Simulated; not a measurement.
**Dielectric response of SrZrO3 (001), SrO faces films**

Wanted: ε of perovskite SrZrO3 (001), SrO faces by finite fields on slabs, and the band edges against the vacuum where run.

Method: plane-wave DFT, PBE, built-in PAW (set soft_1); PAW set soft_1, in the first sound run; inputs show where later runs differ.

### 1. The starting structure

The cell holds 12 atoms: 3 Sr, 7 O and 2 Zr. Its edges and angles: a = 4.100 Å, b = 4.100 Å, c = 26.200 Å, α = 90.0°, β = 90.0°, γ = 90.0°. It derives from SrZrO3 (perovskite SrZrO3). Vacuum lies along c.

### 2. Relaxing the slab, 12 atoms, units 2

The structure is relaxed first, because levels and dipoles at a surface follow the positions of the outer atoms.

Contents of input.yaml:

```yaml
crystal:
  lattice:
    - [4.1, 0.0, 0.0]
    - [0.0, 4.1, 0.0]
    - [0.0, 0.0, 26.2]
  atoms:
    - { symbol: Sr, position: [0.0, 0.0, 0.3435114504] }
    - { symbol: O, position: [0.5, 0.5, 0.3435114504] }
    - { symbol: Zr, position: [0.5, 0.5, 0.4217557252] }
    - { symbol: O, position: [0.0, 0.5, 0.4217557252] }
    - { symbol: O, position: [0.5, 0.0, 0.4217557252] }
    - { symbol: Sr, position: [0.0, 0.0, 0.5] }
    - { symbol: O, position: [0.5, 0.5, 0.5] }
    - { symbol: Zr, position: [0.5, 0.5, 0.5782442748] }
    - { symbol: O, position: [0.0, 0.5, 0.5782442748] }
    - { symbol: O, position: [0.5, 0.0, 0.5782442748] }
    - { symbol: Sr, position: [0.0, 0.0, 0.6564885496] }
    - { symbol: O, position: [0.5, 0.5, 0.6564885496] }
kpoints:
  mp_grid: { grid: [6, 6, 1] }
hamiltonian:
  xc: pbe
  pseudopotentials: { kind: paw, paw: { folder: soft_1 } }
scf:
  occupations: { method: fixed }
  convergence: { dr2_threshold: 1.0e-09 }
efield:
  axis: 3
  dipole_correction: true
  ramp_position: 0.97
  ramp_width: 0.06
relax:
  f_tol: 0.003
  max_steps: 100
output:
  eigenvalues: true
  write_potential: true
  write_density: true
  volumetric_format: npy
```

Started as:

```console
> dft run input.yaml --threads 4 --pin off --max-ram 8192MiB --backend cpu --events-out ev --progress --plain --runs-dir out
```

Numbers of over 12 decimals in the logs are rounded to 6 here.

The program printed:

```text
Engine: dft, x86_64-unknown-linux-gnu
Pseudopotentials: kind: paw
Pseudopotential: Sr, paw, valence charge 10, recommended cutoff 420 eV (normal), soft_1/Sr.paw
Pseudopotential: O, paw, valence charge 6, recommended cutoff 420 eV (normal), soft_1/O.paw
Pseudopotential: Zr, paw, valence charge 12, recommended cutoff 420 eV (normal), soft_1/Zr.paw
Functional definition: PBE
  parameter kappa = 0.804
  parameter beta = 0.066725
  exchange = pbe_x(kappa = kappa, mu = beta*pi^2/3)
  correlation = pbe_c(beta = beta)
Crystal: 12 atoms, lattice volume = 440.422 Å³
Basis set: ecut = 420 eV, 8591 PW (Γ), exchange–correlation on 60×60×360 points (8 copies of the dense FFT grid, shifted against one another)
Bands: 60, of which v1, the nominal top of the filled ones, is band 48 counted from 1 (47 counted from 0)
Symmetry: 8 space group operations
k-points: 10 of 36
Non-local potential: Sr, projectors of the file, l = 0: 3, l = 1: 2, l = 2: 2
Non-local potential: O, projectors of the file, l = 0: 2, l = 1: 2, l = 2: 1
Non-local potential: Zr, projectors of the file, l = 0: 3, l = 1: 2, l = 2: 2, l = 3: 1
PAW form: soft (Blöchl's): semilocal exchange-correlation on the pseudo side does not see the compensation charge
PAW one-centre angular grid: Sr, 110 points (default); XC on 64 Gauss nodes
PAW one-centre angular grid: O, 110 points (default); XC on 64 Gauss nodes
PAW one-centre angular grid: Zr, 590 points (default); XC on 64 Gauss nodes
Initial density: superposition of atomic densities (neutral atoms: chi_scale 0, normalization atom)
Initial wavefunctions: pseudopotential atomic-orbital guess
Functional: x = pbe(κ = 0.804, μ = 0.219515), c = pbe(β = 0.066725)
SCF iter   1: F=—  HF=-23007.482382 eV  |F-HF|=—  |Δ(HF+E_count)|=         —  Δρ=1.05e-1  dr2=5.75e1  ethr=3.10e-3  p=0.000 e·Å  D=1.63e-13 V/Å  ΔV_dip=-0.00 eV  dr2_dipole=3.60e-8  V_vac-E_F(+/−)=12.42/12.42 eV  ⟨swp⟩=6.5  Hψ=2420  notcnv=0  defer=84
efield: sawtooth ramp at fractional position 0.9700 (set: `efield.ramp_position`, or a place that a band, a saddle search or an elastic batch's reference lends), width 0.0600; the density the first Hamiltonian is built on has a dipole p = 0.000 e·Å; the dipole correction subtracts the counter field D = 1.63e-13 V/Å, which shifts the + side's vacuum level by -0.00 eV against the − side's; the planar-averaged density in the ramp window peaks in size at 5.3e-7 e/Å³
preconditioner: auto → Resta (q_TF=auto, 2.117 Å⁻¹)  ε∞=1.9  [insulator: Δε(μ)=5.959 eV  Ē_g=17.461 eV  n_scr=68 (ndim 8)  ℏωp=16.4 eV  f_vac=0.521  ε∞_Penn≈1.9  vacuum switching on, ρ_ref=2.2e-2 e/Å³]
SCF iter   2: F=—  HF=-22993.607110 eV  |F-HF|=—  |Δ(HF+E_count)|=    1.39e1  Δρ=6.68e-2  dr2=1.18e1  ethr=3.10e-3  p=-0.000 e·Å  D=-5.33e-5 V/Å  ΔV_dip=0.00 eV  dr2_dipole=1.71e-7  V_vac-E_F(+/−)=4.54/4.54 eV  ⟨swp⟩=5.5  Hψ=1754  notcnv=0  defer=93  κ⁻¹=1.0e0(r=1)
SCF iter   3: F=—  HF=-22991.201240 eV  |F-HF|=—  |Δ(HF+E_count)|=    2.41e0  Δρ=1.57e-2  dr2=1.35e0  ethr=3.10e-3  p=0.000 e·Å  D=2.31e-5 V/Å  ΔV_dip=-0.00 eV  dr2_dipole=3.54e-8  V_vac-E_F(+/−)=4.67/4.67 eV  ⟨swp⟩=3.8  Hψ=1228  notcnv=0  defer=97  κ⁻¹=1.7e-2(r=2)
SCF iter   4: F=—  HF=-22990.967528 eV  |F-HF|=—  |Δ(HF+E_count)|=   2.34e-1  Δρ=1.03e-2  dr2=3.33e-1  ethr=1.41e-3  p=-0.000 e·Å  D=-2.22e-5 V/Å  ΔV_dip=0.00 eV  dr2_dipole=1.58e-8  V_vac-E_F(+/−)=3.85/3.84 eV  ⟨swp⟩=3.5  Hψ=865  notcnv=0  defer=97
density mixer auto → msr1: gapped (density of states about μ 0.05 of a free-electron gas's, 68 screened modes)
SCF iter   5: F=—  HF=-22990.927707 eV  |F-HF|=—  |Δ(HF+E_count)|=   3.98e-2  Δρ=2.72e-3  dr2=2.40e-2  ethr=3.47e-4  p=-0.000 e·Å  D=-3.86e-6 V/Å  ΔV_dip=0.00 eV  dr2_dipole=6.52e-11  V_vac-E_F(+/−)=3.19/3.19 eV  ⟨swp⟩=3.9  Hψ=878  notcnv=0  defer=99
SCF iter   6: F=—  HF=-22990.927967 eV  |F-HF|=—  |Δ(HF+E_count)|=   2.60e-4  Δρ=8.28e-4  dr2=2.78e-3  ethr=2.50e-5  p=0.000 e·Å  D=1.84e-6 V/Å  ΔV_dip=-0.00 eV  dr2_dipole=2.26e-11  V_vac-E_F(+/−)=3.34/3.34 eV  ⟨swp⟩=3.2  Hψ=952  notcnv=0  defer=99
SCF iter   7: F=—  HF=-22990.929226 eV  |F-HF|=—  |Δ(HF+E_count)|=   1.26e-3  Δρ=6.09e-4  dr2=1.71e-3  ethr=2.90e-6  p=-0.000 e·Å  D=-8.82e-7 V/Å  ΔV_dip=0.00 eV  dr2_dipole=2.02e-11  V_vac-E_F(+/−)=3.26/3.26 eV  ⟨swp⟩=3.9  Hψ=963  notcnv=0  defer=100
SCF iter   8: F=—  HF=-22990.929051 eV  |F-HF|=—  |Δ(HF+E_count)|=   1.75e-4  Δρ=1.96e-4  dr2=2.81e-4  ethr=1.78e-6  p=-0.000 e·Å  D=-1.54e-6 V/Å  ΔV_dip=0.00 eV  dr2_dipole=8.92e-11  V_vac-E_F(+/−)=3.27/3.27 eV  ⟨swp⟩=2.0  Hψ=834  notcnv=0  defer=100
SCF iter   9: F=—  HF=-22990.929026 eV  |F-HF|=—  |Δ(HF+E_count)|=   2.51e-5  Δρ=5.87e-5  dr2=1.94e-5  ethr=2.93e-7  p=0.000 e·Å  D=1.34e-6 V/Å  ΔV_dip=-0.00 eV  dr2_dipole=8.06e-11  V_vac-E_F(+/−)=3.30/3.30 eV  ⟨swp⟩=2.0  Hψ=798  notcnv=0  defer=96
SCF iter  10: F=—  HF=-22990.929022 eV  |F-HF|=—  |Δ(HF+E_count)|=   4.01e-6  Δρ=1.44e-5  dr2=9.26e-7  ethr=2.02e-8  p=-0.000 e·Å  D=-7.78e-7 V/Å  ΔV_dip=0.00 eV  dr2_dipole=3.56e-11  V_vac-E_F(+/−)=3.29/3.29 eV  ⟨swp⟩=2.0  Hψ=775  notcnv=0  defer=91
SCF iter  11: F=—  HF=-22990.929344 eV  |F-HF|=—  |Δ(HF+E_count)|=   3.23e-4  Δρ=4.27e-6  dr2=6.86e-8  ethr=9.65e-10  p=0.000 e·Å  D=1.96e-6 V/Å  ΔV_dip=-0.00 eV  dr2_dipole=2.56e-10  V_vac-E_F(+/−)=3.29/3.29 eV  ⟨swp⟩=2.0  Hψ=963  notcnv=0  defer=89
SCF iter  12: F=—  HF=-22990.929344 eV  |F-HF|=—  |Δ(HF+E_count)|=   3.98e-8  Δρ=2.65e-6  dr2=3.09e-8  ethr=7.15e-11  p=-0.000 e·Å  D=-2.36e-6 V/Å  ΔV_dip=0.00 eV  dr2_dipole=3.94e-10  V_vac-E_F(+/−)=3.29/3.29 eV  ⟨swp⟩=2.3  Hψ=1022  notcnv=0  defer=89
SCF iter  13: F=—  HF=-22990.929344 eV  |F-HF|=—  |Δ(HF+E_count)|=   1.50e-9  Δρ=8.35e-7  dr2=2.70e-9  ethr=3.22e-11  p=0.000 e·Å  D=5.81e-7 V/Å  ΔV_dip=-0.00 eV  dr2_dipole=2.54e-11  V_vac-E_F(+/−)=3.29/3.29 eV  ⟨swp⟩=2.0  Hψ=787  notcnv=0  defer=89
SCF iter  14: F=-22990.929344 eV  HF=-22990.929344 eV  |F-HF|=2.00e-10  |Δ(HF+E_count)|=   1.52e-9  Δρ=4.59e-7  dr2=7.89e-10  ethr=1.04e-12  p=-0.000 e·Å  D=-1.44e-7 V/Å  ΔV_dip=0.00 eV  dr2_dipole=1.71e-12  V_vac-E_F(+/−)=3.29/3.29 eV  ⟨swp⟩=32.0  Hψ=6838  notcnv=0
SCF 1 converged in 14 iterations: F = -22990.929344 eV  dr2 = 7.89e-10
  greatest PAW one-centre occupation: 0.998 electrons in one spin orbital (limit 2), on the Zr atom at site 2 (counted from 0), in its partial waves of l = 0
relax step   1: F+E_penalty+E_count = -22990.92934426 eV  Δ(F+E_penalty+E_count) = +0.000e0 eV  max|allowed force component| = 1.703e0 eV/Å  Δτ_max = 0.0000 Å  (14 SCF iters, accepted)
Initial density: handed on by an earlier stage of this run
[...]
SCF iter   1: F=—  HF=-22991.402991 eV  |F-HF|=—  |Δ(HF+E_count)|=         —  Δρ=9.82e-5  dr2=1.74e-4  ethr=1.03e-6  p=-0.000 e·Å  D=-2.09e-7 V/Å  ΔV_dip=0.00 eV  dr2_dipole=2.78e-12  V_vac-E_F(+/−)=4.42/4.42 eV  ⟨swp⟩=2.3  Hψ=982  notcnv=0  defer=95
efield: sawtooth ramp at fractional position 0.9700 (set: `efield.ramp_position`, or a place that a band, a saddle search or an elastic batch's reference lends), width 0.0600; the density the first Hamiltonian is built on has a dipole p = -0.000 e·Å; the dipole correction subtracts the counter field D = -2.09e-7 V/Å, which shifts the + side's vacuum level by +0.00 eV against the − side's; the planar-averaged density in the ramp window peaks in size at 2.5e-6 e/Å³
preconditioner: auto → Resta (q_TF=auto, 2.117 Å⁻¹)  ε∞=2.3  [insulator: Δε(μ)=3.156 eV  Ē_g=13.102 eV  n_scr=68 (ndim 8)  ℏωp=15.2 eV  f_vac=0.572  ε∞_Penn≈2.3  vacuum switching on, ρ_ref=1.2e-2 e/Å³]
SCF iter   2: F=—  HF=-22991.402925 eV  |F-HF|=—  |Δ(HF+E_count)|=   6.66e-5  Δρ=7.09e-5  dr2=2.03e-5  ethr=1.82e-7  p=0.000 e·Å  D=1.23e-7 V/Å  ΔV_dip=-0.00 eV  dr2_dipole=4.00e-13  V_vac-E_F(+/−)=4.42/4.42 eV  ⟨swp⟩=2.0  Hψ=900  notcnv=0  defer=70  κ⁻¹=1.0e0(r=1)
density mixer auto → broyden: gapped, where msr1 would fit the directions that read negative (density of states about μ 0.01 of a free-electron gas's, 68 screened modes)
SCF iter   3: F=—  HF=-22991.402929 eV  |F-HF|=—  |Δ(HF+E_count)|=   4.33e-6  Δρ=3.94e-5  dr2=7.17e-6  ethr=2.12e-8  p=0.000 e·Å  D=2.73e-9 V/Å  ΔV_dip=-0.00 eV  dr2_dipole=2.77e-14  V_vac-E_F(+/−)=4.42/4.42 eV  ⟨swp⟩=2.0  Hψ=859  notcnv=0  defer=57  κ⁻¹=1.5e-1(r=2)
SCF iter   4: F=—  HF=-22991.403251 eV  |F-HF|=—  |Δ(HF+E_count)|=   3.22e-4  Δρ=1.14e-5  dr2=3.39e-7  ethr=7.47e-9  p=0.000 e·Å  D=1.49e-8 V/Å  ΔV_dip=-0.00 eV  dr2_dipole=1.05e-16  V_vac-E_F(+/−)=4.42/4.42 eV  ⟨swp⟩=2.0  Hψ=771  notcnv=0  defer=55  κ⁻¹=5.8e-3(r=3)
SCF iter   5: F=—  HF=-22991.403251 eV  |F-HF|=—  |Δ(HF+E_count)|=   1.69e-8  Δρ=4.35e-6  dr2=4.81e-8  ethr=3.53e-10  p=0.000 e·Å  D=1.76e-8 V/Å  ΔV_dip=-0.00 eV  dr2_dipole=2.80e-14  V_vac-E_F(+/−)=4.42/4.42 eV  ⟨swp⟩=2.1  Hψ=830  notcnv=0  defer=55  κ⁻¹=1.0e-3(r=4)
SCF iter   6: F=—  HF=-22991.403251 eV  |F-HF|=—  |Δ(HF+E_count)|=  1.46e-10  Δρ=1.81e-6  dr2=7.05e-9  ethr=5.01e-11  p=0.000 e·Å  D=4.55e-8 V/Å  ΔV_dip=-0.00 eV  dr2_dipole=5.37e-16  V_vac-E_F(+/−)=4.42/4.42 eV  ⟨swp⟩=2.0  Hψ=870  notcnv=0  defer=55  κ⁻¹=5.9e-5(r=5)
iter 7 did not close the SCF: its close was put off until two iterations running show no level that it waits for move by more than its bar (scf_convergence_deferred on its scf_iter line)
SCF iter   7: F=-22991.403251 eV  HF=-22991.403251 eV  |F-HF|=9.09e-11  |Δ(HF+E_count)|=   2.16e-9  Δρ=3.33e-7  dr2=3.02e-10  ethr=1.04e-12  p=0.000 e·Å  D=4.52e-8 V/Å  ΔV_dip=-0.00 eV  dr2_dipole=2.95e-15  V_vac-E_F(+/−)=4.42/4.42 eV  ⟨swp⟩=16.4  Hψ=5059  notcnv=0  κ⁻¹=4.3e-6(r=6)
iter 8 did not close the SCF: its close was put off until two iterations running show no level that it waits for move by more than its bar (scf_convergence_deferred on its scf_iter line)
SCF iter   8: F=-22991.403251 eV  HF=-22991.403251 eV  |F-HF|=1.02e-10  |Δ(HF+E_count)|=  1.20e-10  Δρ=1.52e-7  dr2=5.80e-11  ethr=1.00e-12  p=0.000 e·Å  D=5.66e-8 V/Å  ΔV_dip=-0.00 eV  dr2_dipole=4.68e-16  V_vac-E_F(+/−)=4.42/4.42 eV  ⟨swp⟩=7.5  Hψ=3631  notcnv=0  κ⁻¹=1.0e-6(r=7)
SCF iter   9: F=-22991.403251 eV  HF=-22991.403251 eV  |F-HF|=6.55e-11  |Δ(HF+E_count)|=  4.37e-11  Δρ=5.05e-8  dr2=6.96e-12  ethr=1.00e-12  p=0.000 e·Å  D=5.36e-8 V/Å  ΔV_dip=-0.00 eV  dr2_dipole=1.51e-17  V_vac-E_F(+/−)=4.42/4.42 eV  ⟨swp⟩=6.8  Hψ=3296  notcnv=0
SCF 7 converged in 9 iterations: F = -22991.403251 eV  dr2 = 6.96e-12
relax step   7: F+E_penalty+E_count = -22991.40325126 eV  Δ(F+E_penalty+E_count) = -7.110e-5 eV  max|allowed force component| = 2.266e-3 eV/Å  Δτ_max = 0.0013 Å  (9 SCF iters, accepted)
WARN: The output density's exchange-correlation potential varies sharply where the density is thin. Do not read a vacuum level from v_tot or v_xc, or from such a field of the output density. On a cell that repeats whose density bears no net charge and no dipole along the vacuum's axis use v_es (v_loc + v_h of the components); under efield.dipole_correction with no amplitude use v_es + v_field, which holds any externa [...]
SCF converged after 9 iterations
Stability not checked: this state was not tested for a lower state beside it, because the mixer in use, unlike msr1, does not test its closes by its own steps (another_mixer; see scf.mixing.algorithm and scf.lower_state_search)
Free energy (F): -22991.403251 eV
Harris-Foulkes:  -22991.403251 eV  (|F-HF|=6.55e-11)
Internal energy: -22991.403251 eV  (E = F + TS)
E sigma→0 (E₀):  -22991.403251 eV
Fermi energy:    0.956452 eV
Dipole field:    D = 0.000000 V/Å  (p = 0.000000 e·Å, saw-weighted, corrected)
Work function:   Φ+ = 4.4225 eV   Φ− = 4.4225 eV
Levels:          The Fermi level and band energies are counted from a zero that moves with the ramp; work functions are not
--- Per-component energies (eV) ---
  E_band       = -1173.523871
  E_kinetic    = 2516.692912
  E_local      = -90908.271199  (includes V_loc(G=0)·N_el)
  E_nonlocal   = 1207.802360
  E_hartree    = 44054.185209
  E_xc         = -1344.938626
  E_vxc        = -1482.654807  (∫ρ·V_xc dr)
  E_paw        = -15134.716199  (= ΣΔE_a)
  E_vpaw       = -615.469267  (= ΣTr[D̂ρ^β])
  E_aug_tail   = 0.005308  (compensation charges beyond the density's cutoff)
  E_efield     = 0.000000  (sawtooth field / dipole correction)
  E_vefield    = -0.000000  (∫n·V_field dr)
  E_ewald      = 36617.836986
  E_smearing   = -0.000000  (= −TS)
  E_closure    = -0.000000  (closes the sum)
  Σ components = -22991.403251   (vs F -22991.403251, Δ=0.00e0)
--- Forces (eV/Å), atoms counted from 1 ---
  atom   1  Sr     0.00000000     0.00000000     0.00171064
  atom   2  O      0.00000000     0.00000000     0.00226639
  atom   3  Zr    -0.00000000    -0.00000000    -0.00082632
  atom   4  O      0.00000000     0.00000000    -0.00013545
  atom   5  O     -0.00000000     0.00000000    -0.00013545
  atom   6  Sr     0.00000000    -0.00000000     0.00000005
  atom   7  O     -0.00000000     0.00000000    -0.00000238
  atom   8  Zr     0.00000000     0.00000000     0.00082659
  atom   9  O     -0.00000000    -0.00000000     0.00013645
  atom  10  O      0.00000000    -0.00000000     0.00013645
  atom  11  Sr    -0.00000000    -0.00000000    -0.00171208
  atom  12  O     -0.00000000    -0.00000000    -0.00226491
  max |Σ_I F_I| component: 1.44e-8 eV/Å
--- Band table (eV; the first three rows and the last of 10) ---
  k-point 0: bands = [... 44 lower, 0.4335, 0.7048, 0.7048, 0.8663, 4.1142, 4.2394, 4.2465, 4.3824, ... 8 higher]
  k-point 1: bands = [... 44 lower, 0.4406, 0.4600, 0.6495, 0.9363, 4.3934, 4.4670, 4.8601, 4.9817, ... 8 higher]
  k-point 2: bands = [... 44 lower, 0.4790, 0.5587, 0.7715, 0.9291, 5.0607, 5.0909, 5.2982, 6.1060, ... 8 higher]
  k-point 9: bands = [... 44 lower, 0.5591, 0.8514, 0.8514, 0.8582, 6.4854, 6.4854, 6.5693, 6.5693, ... 8 higher]
--- Relaxed structure (7 steps of the walk, 7 accepted, 0 SCFs on fresh bases) ---
  F+E_penalty+E_count = -22991.40325126 eV   max|allowed force component| = 2.266e-3 eV/Å
  atoms:
    - { symbol: Sr, position: [6.975329671734978e-18, 0, 0.349130] }
    - { symbol: O, position: [0.5, 0.5, 0.339074] }
    - { symbol: Zr, position: [0.5, 0.5, 0.417898] }
    - { symbol: O, position: [-2.868460949857072e-18, 0.5, 0.419445] }
    - { symbol: O, position: [0.5, 0, 0.419445] }
    - { symbol: Sr, position: [0, 0, 0.500000] }
    - { symbol: O, position: [0.5, 0.5, 0.500000] }
    - { symbol: Zr, position: [0.5, 0.5, 0.582102] }
    - { symbol: O, position: [2.8684532993327844e-18, 0.5, 0.580555] }
    - { symbol: O, position: [0.5, 0, 0.580555] }
    - { symbol: Sr, position: [-6.975320271981432e-18, 0, 0.650870] }
    - { symbol: O, position: [0.5, 0.5, 0.660926] }
```

It took 22 s on 4 threads of AMD EPYC 9B45 (Zen 5), shared host; peak memory 1.1 GiB.

Relaxation path:

```csv
step,energy less that of the first step (eV),largest force component (eV/Å)
1,0.0000,1.7033
2,-0.4290,0.7733
3,-0.4586,0.4991
4,-0.4712,0.0716
5,-0.4727,0.0588
6,-0.4738,0.0295
7,-0.4739,0.0023
```

Forces are held to the 8 operations that the run works with; a distortion that breaks them can't arise in this run.

The atoms that moved most (Å):

```csv
atom,dx,dy,dz,length
Sr1,0.000,0.000,0.147,0.147
Sr11,0.000,0.000,-0.147,0.147
O2,0.000,0.000,-0.116,0.116
O12,0.000,0.000,0.116,0.116
Zr3,0.000,0.000,-0.101,0.101
Zr8,0.000,0.000,0.101,0.101
O4,0.000,0.000,-0.061,0.061
O5,0.000,0.000,-0.061,0.061
```

This step gave:

```yaml
gap_on_the_k_mesh: 3.158 eV
dipole_along_the_normal: 1.39e-7 e·Å
ionisation_energy_upper_face: 4.422 eV
electron_affinity_upper_face: 1.265 eV
```

Running mean over 4.1 Å of the planar mean; the ramp of the sawtooth is left out. Electron's electrostatic potential energy less the highest filled level against z:

z (Å), electron's electrostatic potential energy less the highest filled level (eV) and a bar from the least value:
```
      3.5       4.42 ##############################
      4.0       4.42 ##############################
      4.5       4.42 ##############################
      5.0       4.41 ##############################
      5.5       4.38 ##############################
      6.0       4.27 ##############################
      6.5       3.73 ############################
      7.0       1.98 #######################
      7.5       0.01 ##################
      8.0      -0.90 ###############
      8.5      -1.95 #############
      9.0      -3.87 #######
      9.5      -5.50 ###
     10.0      -6.04 #
     10.5      -6.25 #
     11.0      -6.53 
     11.5      -6.43 
     12.0      -6.11 #
     12.5      -5.74 ##
     13.0      -5.38 ###
     13.5      -5.55 ###
     14.0      -5.99 ##
     14.5      -6.30 #
     15.0      -6.56 
     15.5      -6.37 #
     16.0      -6.13 #
     16.5      -5.81 ##
     17.0      -4.64 #####
     17.5      -2.65 ###########
     18.0      -1.22 ###############
     18.5      -0.45 #################
     19.0       1.09 #####################
     19.5       3.20 ###########################
     20.0       4.15 #############################
     20.5       4.35 ##############################
     21.0       4.40 ##############################
     21.5       4.42 ##############################
     22.0       4.42 ##############################
     22.5       4.42 ##############################
     23.0       4.42 ##############################
```

The relaxation took 7 steps and lowered the energy by 0.47 eV; the largest force on the free atoms ends at 0.0023 eV/Å.

The gap is 3.16 eV, with the valence edge 4.42 eV and the conduction edge 1.26 eV under the upper vacuum level.

(Part 1 of 5 ends here.)

[Logs are printed without paths, hosts, clocks, repeated set-up lines and the standing remarks that a program may print on its own settings, such as how far it seeks lower states.]

[Hosts, paths, dates, database ids (printed as entryN), source tags and the programs' standing remarks are cut or masked in the printed files.]

[Maps of the electrostatic potential energy from the program leave out the sawtooth potential of an applied field or a dipole correction, so their vacuum need not be flat; planar profiles and work functions include it.]
